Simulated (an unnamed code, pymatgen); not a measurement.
# Powder indexing, worked

A single-phase powder gives the lines below with neutrons of λ = 2.41 Å. Its formula is Na2VN2. Its calculated density is 3.06 g/cm³.

The pattern is calculated, not measured: kinematic powder neutron diffraction, constant wavelength, bound coherent scattering lengths of natural elements, Lorentz factor 1/(sin² θ cos θ), nuclear scattering alone (pymatgen; isotropic B of 0.66 Å² (V), 0.82 Å² (Na) and 1.08 Å² (N)). In this Laue class inequivalent planes fall at the same angle; a line is named by one strong member, which may differ between radiations. Listed are lines of intensity 2 or more between 10° and 150°.

| 2θ (°) | I |
| --- | --- |
| 15.634 | 68.4 |
| 31.570 | 3.5 |
| 48.163 | 2.5 |
| 55.850 | 28.2 |
| 58.374 | 18.0 |
| 65.583 | 100.0 |
| 65.920 | 12.6 |
| 76.799 | 46.7 |
| 85.697 | 14.0 |
| 91.755 | 13.6 |
| 108.415 | 44.7 |
| 110.665 | 15.1 |
| 111.322 | 24.9 |
| 117.639 | 3.4 |
| 130.458 | 4.9 |
| 138.985 | 14.2 |
| 140.408 | 17.2 |
| 142.329 | 9.8 |
| 144.385 | 6.0 |

Find the lattice, the cell and the symmetry.

A cell with hexagonal axes accounts for every line: 1/d² = 4(h² + hk + k²)/(3a²) + l²/c². Least squares over the listed lines gives 4/(3a²) = 0.151042 and 1/c² = 0.012740 Å⁻².

| 2θ (°) | 1/d² obs | hkl | 1/d² calc |
| --- | --- | --- | --- |
| 15.634 | 0.01274 | 001 | 0.01274 |
| 31.570 | 0.05096 | 002 | 0.05096 |
| 48.163 | 0.11466 | 003 | 0.11466 |
| 55.850 | 0.15104 | 100 | 0.15104 |
| 58.374 | 0.16378 | 101 | 0.16378 |
| 65.583 | 0.20200 | 102 | 0.20200 |
| 65.920 | 0.20385 | 004 | 0.20385 |
| 76.799 | 0.26571 | 013 | 0.26571 |
| 85.697 | 0.31851 | 005 | 0.31851 |
| 91.755 | 0.35489 | 104 | 0.35489 |
| 108.415 | 0.45312 | 110 | 0.45313 |
| 110.665 | 0.46587 | 111 | 0.46587 |
| 111.322 | 0.46955 | 105 | 0.46955 |
| 117.639 | 0.50409 | 112 | 0.50409 |
| 130.458 | 0.56779 | 113 | 0.56779 |
| 138.985 | 0.60417 | 200 | 0.60417 |
| 140.408 | 0.60970 | 106 | 0.60970 |
| 142.329 | 0.61691 | 021 | 0.61691 |
| 144.385 | 0.62428 | 007 | 0.62428 |

Cell: a = 2.9711 Å, c = 8.8595 Å; volume 67.7 Å³.

In the true structure no condition holds for general hkl: the lattice is primitive. The space group sets no further condition on zones or rows. Absences alone leave P3, P-3, P312, P321, P3m1, P31m, P-31m, P-3m1, P6, P-6, P6/m, P622, P6mm, P-6m2, P-62m and P6/mmm; intensities must choose among them.

Z = ρV/(1.6605 M) = 3.06 × 67.7/(1.6605 × 124.93) = 1.00, so Z = 1.

The pattern was computed from this structure, Na₂VN₂, P-3m1 (no. 164):

| site | atom | x | y | z |
| --- | --- | --- | --- | --- |
| 1a | V | 0 | 0 | 0 |
| 2d | Na | 1/3 | 2/3 | 0.6938 |
| 2d | N | 1/3 | 2/3 | 0.1205 |

A made-up structure: cell and coordinates come from a PBE relaxation of a made-up starting structure.

What the underlying runs cost (Na2VN2), all on 4 threads of Arm Neoverse V1, shared host:

| program | run | level | atoms | k-mesh | cutoff | wall time |
| --- | --- | --- | --- | --- | --- | --- |
| pymatgen | neutron powder pattern | – | – | – | – | 1.5 s |
| unnamed code | cell relaxation | PBE, spin-polarised | 5 | 9×9×3 | 420 eV | 27 s |

[A formula made up here can match a known compound.]
